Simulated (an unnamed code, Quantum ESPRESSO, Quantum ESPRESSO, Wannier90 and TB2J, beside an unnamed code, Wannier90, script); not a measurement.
## TB2J couplings of free-standing triangular Cr monolayer, spacing 2.432 A against the force theorem without a model

Aim: the exchange couplings of free-standing triangular Cr monolayer, spacing 2.432 A from a Wannier model by TB2J, checked against a sum over the plane-wave states themselves.

Method: PBE, plane waves, collinear spins, in Quantum ESPRESSO, Wannier90 and TB2J, beside the unnamed code.

### Step 1. Starting point

The cell holds 1 atom: 1 Cr. Cell: a = 2.432 Å, b = 2.432 Å, c = 14.000 Å, α = 90.0°, β = 90.0°, γ = 120.0°. model lattice. Vacuum lies along c.

 

### Step 2. Self-consistent run

Isotropic couplings come from the two spin channels of a collinear state, so this run has no spin–orbit coupling. It also sets the energy scale for the windows.

Starting order: parallel moments.

File scf.in:

```
&control
  calculation = 'scf', prefix = 'w', outdir = './tmp', pseudo_dir = './pseudo'
/
&system
  ibrav = 0, nat = 1, ntyp = 1
  ecutwfc = 80
  occupations = 'smearing', smearing = 'fd', degauss = 0.003675
  nbnd = 16
  nspin = 2
  starting_magnetization(1) = 0.268
/
&electrons
  conv_thr = 1e-09, mixing_beta = 0.4, mixing_mode = 'plain', electron_maxstep = 100
/
CELL_PARAMETERS angstrom
 2.43200000 0.00000000 0.00000000
 -1.21600000 2.10617400 0.00000000
 0.00000000 0.00000000 14.00000000
ATOMIC_SPECIES
 Cr 1.0 Cr.upf
ATOMIC_POSITIONS crystal
 Cr 0.00000000 0.00000000 0.50000000
K_POINTS automatic
 10 10 1 0 0 0
```

Command:

```sh
$ OMP_NUM_THREADS=1 mpirun -n 4 pw.x -nk 4 -in scf.in > scf.out
```

What it wrote:

```text
[excerpt: banner, timings and solver notes left out]
Program PWSCF v.7.5 starts
     bravais-lattice index     =            0
     lattice parameter (alat)  =       4.5958  a.u.
     unit-cell volume          =     483.9299 (a.u.)^3
     number of atoms/cell      =            1
     number of atomic types    =            1
     number of electrons       =        14.00
     number of Kohn-Sham states=           16
     kinetic-energy cutoff     =      80.0000  Ry
     charge density cutoff     =     320.0000  Ry
     scf convergence threshold =      1.0E-09
     mixing beta               =       0.4000
     number of iterations used =            8  plain     mixing
     Exchange-correlation= PBE
                           (   1   4   3   4   0   0   0)
     celldm(1)=   4.595814  celldm(2)=   0.000000  celldm(3)=   0.000000
     celldm(4)=   0.000000  celldm(5)=   0.000000  celldm(6)=   0.000000
     crystal axes: (cart. coord. in units of alat)
               a(1) = (   1.000000   0.000000   0.000000 )
               a(2) = (  -0.500000   0.866025   0.000000 )
               a(3) = (   0.000000   0.000000   5.756579 )
     reciprocal axes: (cart. coord. in units 2 pi/alat)
               b(1) = (  1.000000  0.577350 -0.000000 )
               b(2) = (  0.000000  1.154700  0.000000 )
               b(3) = (  0.000000 -0.000000  0.173714 )
     PseudoPot. # 1 for Cr read from file:
     ./pseudo/Cr.upf
     Pseudo is Norm-conserving + core correction, Zval = 14.0
     Generated using ONCVPSP code by D. R. Hamann
     atomic species   valence    mass     pseudopotential
     Cr               14.00     1.00000     Cr( 1.00)
     Starting magnetic structure
     atomic species   magnetization
     Cr              0.268
     24 Sym. Ops., with inversion, found
   Cartesian axes
     site n.     atom                  positions (alat units)
         1        Cr     tau(   1) = (   0.0000000   0.0000000   2.8782895  )
     number of k points=    14  Fermi-Dirac smearing, width (Ry)=  0.0037
                       cart. coord. in units 2pi/alat
        k(    1) = (   0.0000000   0.0000000   0.0000000), wk =   0.0100000
        k(    2) = (   0.0000000   0.1154700   0.0000000), wk =   0.0600000
        k(    3) = (   0.0000000   0.2309401   0.0000000), wk =   0.0600000
        k(    4) = (   0.0000000   0.3464101   0.0000000), wk =   0.0600000
        k(    5) = (   0.0000000   0.4618802   0.0000000), wk =   0.0600000
        k(    6) = (   0.0000000  -0.5773502   0.0000000), wk =   0.0300000
[... cut ...]
   -72.3188 -43.7819 -43.6677 -43.2781  -3.6637  -2.0766  -1.8945  -0.9254
     0.4427   0.9577   3.3454   5.8849   7.0945   7.4832  10.5469  11.0343
          k = 0.1000 0.4041 0.0000 (  5847 PWs)   bands (ev):
   -72.2601 -43.9323 -43.7371 -43.3623  -3.5116  -2.5372  -0.7423  -0.2449
     0.1710   2.2819   5.2149   7.8086   9.1412   9.3631  12.3314  12.5790
          k = 0.1000 0.5196 0.0000 (  5812 PWs)   bands (ev):
   -72.2236 -44.0935 -43.7093 -43.4141  -3.7786  -2.7860   0.0018   0.1928
     0.6843   3.7295   7.4949   8.9634  10.6743  11.0117  12.0407  12.1072
          k = 0.2000 0.3464 0.0000 (  5857 PWs)   bands (ev):
   -72.2664 -43.8519 -43.7419 -43.4088  -2.4134  -2.3554  -2.3543  -0.3397
    -0.0343   2.4360   4.9831   7.5150   8.8281   9.0841  12.3115  12.5125
          k = 0.2000 0.4619 0.0000 (  5848 PWs)   bands (ev):
   -72.2237 -43.9801 -43.7094 -43.5339  -2.8382  -2.4588  -1.0470  -0.5140
     0.1695   4.3066   7.1772   9.7221  10.9659  11.1719  11.6880  13.5845
          k = 0.2000 0.5774 0.0000 (  5842 PWs)   bands (ev):
   -72.2073 -44.0248 -43.6970 -43.5856  -3.0016  -2.4637  -0.7254  -0.4211
     0.3175   5.8682   8.7298   9.2770  10.9004  12.5894  13.1031  13.6302
          k = 0.3000 0.5196 0.0000 (  5836 PWs)   bands (ev):
   -72.2011 -43.9232 -43.7276 -43.6923  -2.1477  -2.0858  -1.3774  -1.2784
     0.3455   6.7905   9.6875   9.8763  10.7544  12.6678  12.8784  13.1758
     the Fermi energy is    -1.0604 ev
!    total energy              =    -177.82913796 Ry
     estimated scf accuracy    <          9.1E-10 Ry
     smearing contrib. (-TS)   =      -0.00153187 Ry
     internal energy E=F+TS    =    -177.82760610 Ry
     The total energy is F=E-TS. E is the sum of the following terms:
     one-electron contribution =    -532.99246388 Ry
     hartree contribution      =     264.22030954 Ry
     xc contribution           =     -26.22647430 Ry
     ewald contribution        =     117.17102255 Ry
     total magnetization       =     0.57 Bohr mag/cell
     absolute magnetization    =     0.57 Bohr mag/cell
     convergence has been achieved in  75 iterations
     XML data file, charge density, pseudopotentials, collected wavefunctions
     Called by init_run:
     Called by electrons:
     Called by c_bands:
     Called by *egterg:
     Called by h_psi:
                                        0.00s GPU  (    1549 calls)
     General routines
     Parallel routines
=------------------------------------------------------------------------------=
   JOB DONE.
=------------------------------------------------------------------------------=
=------------------------------------------------------------------------------=
   JOB DONE.
=------------------------------------------------------------------------------=
```

Run time: 59 s. Hardware: 4 MPI ranks of Intel Xeon Platinum 8488C (Sapphire Rapids), shared host; 3.9 min of CPU time.

This step gave:

```yaml
fermi_energy: -1.060 eV
magnetization: 0.57 μB
absolute_magnetization: 0.57 μB
```

Spin moment in the sphere by atom:

```
atom  spin moment in the sphere (μB)
 Cr1                           0.444
```

The largest moment ends at 0.44 μB, far under the largest typed one.

### Step 3. States on the Wannier mesh

This interface needs every point of a uniform mesh, without symmetry, and many empty states for the outer window.

File nscf.in:

```
&control
  calculation = 'nscf', prefix = 'w', outdir = './tmp', pseudo_dir = './pseudo', verbosity = 'low'
/
&system
  ibrav = 0, nat = 1, ntyp = 1
  ecutwfc = 80
  occupations = 'smearing', smearing = 'fd', degauss = 0.003675
  nbnd = 45
  nspin = 2
  starting_magnetization(1) = 0.268
  nosym = .true., noinv = .true.
/
&electrons
  conv_thr = 1e-09, mixing_beta = 0.4, mixing_mode = 'plain', electron_maxstep = 100, diago_full_acc = .true.
/
CELL_PARAMETERS angstrom
 2.43200000 0.00000000 0.00000000
 -1.21600000 2.10617400 0.00000000
 0.00000000 0.00000000 14.00000000
ATOMIC_SPECIES
 Cr 1.0 Cr.upf
ATOMIC_POSITIONS crystal
 Cr 0.00000000 0.00000000 0.50000000
K_POINTS crystal
36
 0.0000000000 0.0000000000 0.0000000000 0.02777778
 0.0000000000 0.1666666667 0.0000000000 0.02777778
 0.0000000000 0.3333333333 0.0000000000 0.02777778
 ... (the rest of the uniform mesh)
```

Command:

```sh
$ OMP_NUM_THREADS=1 mpirun -n 4 pw.x -nk 4 -in nscf.in > nscf.out
```

What it wrote:

```text
[excerpt: banner, timings and solver notes left out]
[banner, memory and clock lines left out]
     bravais-lattice index     =            0
     lattice parameter (alat)  =       4.5958  a.u.
     unit-cell volume          =     483.9299 (a.u.)^3
     number of atoms/cell      =            1
     number of atomic types    =            1
     number of electrons       =        14.00
     number of Kohn-Sham states=           45
     kinetic-energy cutoff     =      80.0000  Ry
     charge density cutoff     =     320.0000  Ry
[...]
0.2806   1.4078   3.7977   6.3195   7.5640   7.9100  11.0274  11.4343
    16.1465  16.5050  16.5326  17.9089  18.7754  20.0583  22.7478  22.8716
    23.0113  23.5708  24.1167  24.5181  24.5267  25.1312  27.3577  27.4675
    28.0948  28.2785  30.5215  30.6951  31.0588  32.1575  32.5606  33.3067
    33.3170  34.5010  35.9982  36.2772  38.9836
     the Fermi energy is    -0.8944 ev
     (compare with:    -1.0604 eV, computed in scf)
     XML data file, pseudopotentials, collected wavefunctions
                                        0.00s GPU  (     737 calls)
                                        0.00s GPU  (     737 calls)
```

Wall time 45 s (4 MPI ranks).

### Step 4. The interface to Wannier90, spin up

Overlaps and projections are written for Wannier90; the same call with spin_component = 'down' serves the other channel.

File pw2wan.in:

```
&inputpp
  outdir = './tmp', prefix = 'w', seedname = 'w_up'
  write_mmn = .true., write_amn = .true., spin_component = 'up'
/
```

Command:

```sh
$ OMP_NUM_THREADS=1 mpirun -n 4 pw2wannier90.x -in pw2wan.in > pw2wannier90_up.out
```

What it wrote:

```text
[excerpt: banner, timings and solver notes left out]
[banner, memory and clock lines left out]
     Reading nscf_save data
     ./tmp/w.save/
     IMPORTANT: XC functional enforced from input :
     Exchange-correlation= PBE
                           (   1   4   3   4   0   0   0)
     Any further DFT definition will be discarded
     Please, verify this is what you really want
     Reading collected, re-writing distributed wavefunctions
      Spin CASE ( up )
  Wannier mode is: standalone
  -----------------
  *** Reading nnkp
  -----------------
[...]
0.000000    0.000000    2.878289  1  2  1    1.000000
[... cut ...]
  Reading data about k-point neighbours
  All neighbours are found
  Opening pp-files
  *** Compute  A projections
  Number of local k points =       72
      71      72
  AMN calculated
  ---------------
  *** Compute  M
  ---------------
  Number of local k points =       72
      71      72
  MMN calculated
  *** Orbital terms are not computed
  *** SHC terms are not computed
  ----------------
  *** Write bands
  ----------------
  *** Plot info is not printed
  *** Parity info is not printed
  ------------
  *** Stop pp
  ------------
     Internal routines:
     Internal routines:
```

The job ended after 9.1 s (4 MPI ranks).

### Step 5. Subspace and localisation, spin up

Wannier90 first disentangles the subspace, then fixes the gauge.

File w_up.win:

```
num_wann = 9
num_bands = 41
exclude_bands = 1-4
dis_win_max = 34.31
dis_froz_max = 1.94
dis_num_iter = 200
dis_conv_tol = 1e-7
dis_mix_ratio = 0.8
num_iter = 100
conv_tol = 1e-6
conv_window = 4
num_print_cycles = 50
guiding_centres = true
write_hr = true
write_xyz = true
begin projections
f=0.000000,0.000000,0.500000:s;p;d
end projections
begin unit_cell_cart
ang
 2.43200000 0.00000000 0.00000000
 -1.21600000 2.10617400 0.00000000
 0.00000000 0.00000000 14.00000000
end unit_cell_cart
begin atoms_frac
Cr 0.00000000 0.00000000 0.50000000
end atoms_frac
mp_grid = 6 6 1
begin kpoints
 0.0000000000 0.0000000000 0.0000000000
 0.0000000000 0.1666666667 0.0000000000
 0.0000000000 0.3333333333 0.0000000000
 ... (the rest of the uniform mesh)
end kpoints
```

Command:

```sh
$ OMP_NUM_THREADS=1 mpirun -n 4 wannier90.x w_up > wannier90_up.out
```

What it wrote:

```text
[excerpt: banners, tables of k-points and intermediate centres left out]
                                    SYSTEM
                                    ------
                              Lattice Vectors (Ang)
                    a_1     2.432000   0.000000   0.000000
                    a_2    -1.216000   2.106174   0.000000
                    a_3     0.000000   0.000000  14.000000
                   Unit Cell Volume:      71.71101  (Ang^3)
                        Reciprocal-Space Vectors (Ang^-1)
                    b_1     2.583547   1.491611  -0.000000
[...]
 All done: wannier90 exiting
```

Numbers from this step:

```yaml
gauge_invariant_spread: 7.081 Å²
diagonal_spread: 1.32e-6 Å²
off_diagonal_spread: 2.610 Å²
total_spread: 9.692 Å²
```

Interpolated by postw90 (geninterp) along a path through the zone, the model misses the run's bands near the Fermi energy by 17 meV r.m.s. (73 meV at most).

### Step 6. Subspace and localisation, spin down

w_dn.win is the same file as w_up.win; the overlaps are those of the other spin channel.

Command:

```sh
$ OMP_NUM_THREADS=1 mpirun -n 4 wannier90.x w_dn > wannier90_dn.out
```

What it wrote:

```text
[excerpt: banners, tables of k-points and intermediate centres left out]
                                    SYSTEM
                                    ------
                              Lattice Vectors (Ang)
                    a_1     2.432000   0.000000   0.000000
                    a_2    -1.216000   2.106174   0.000000
                    a_3     0.000000   0.000000  14.000000
                   Unit Cell Volume:      71.71101  (Ang^3)
                        Reciprocal-Space Vectors (Ang^-1)
                    b_1     2.583547   1.491611  -0.000000
[...]
 All done: wannier90 exiting
```

Numbers from this step:

| Item | Value |
| --- | --- |
| gauge-invariant spread | 7.326 Å² |
| diagonal spread | 0.06409 Å² |
| off-diagonal spread | 2.384 Å² |
| total spread | 9.774 Å² |

Interpolated by postw90 (geninterp) along a path through the zone, the model misses the run's bands near the Fermi energy by 26 meV r.m.s. (104 meV at most).

(Part 1 of 2 ends here.)

[Logs and program files are shortened in this print: banners, set-up blocks, solver, clock and traceback lines can be left out without a mark of their own.]

[Logs are printed without paths, hosts, clocks, repeated set-up lines and the standing remarks that a program may print on its own settings, such as how far it seeks lower states.]

[Hosts, paths, dates, database ids (printed as entryN), source tags and the programs' standing remarks are cut or masked in the printed files.]

[Where a cell is said to come from a database of computed structures, the database is the Materials Project.]

[Lattice constants of own cells that a recipe calls measured were typed without a cited source.]
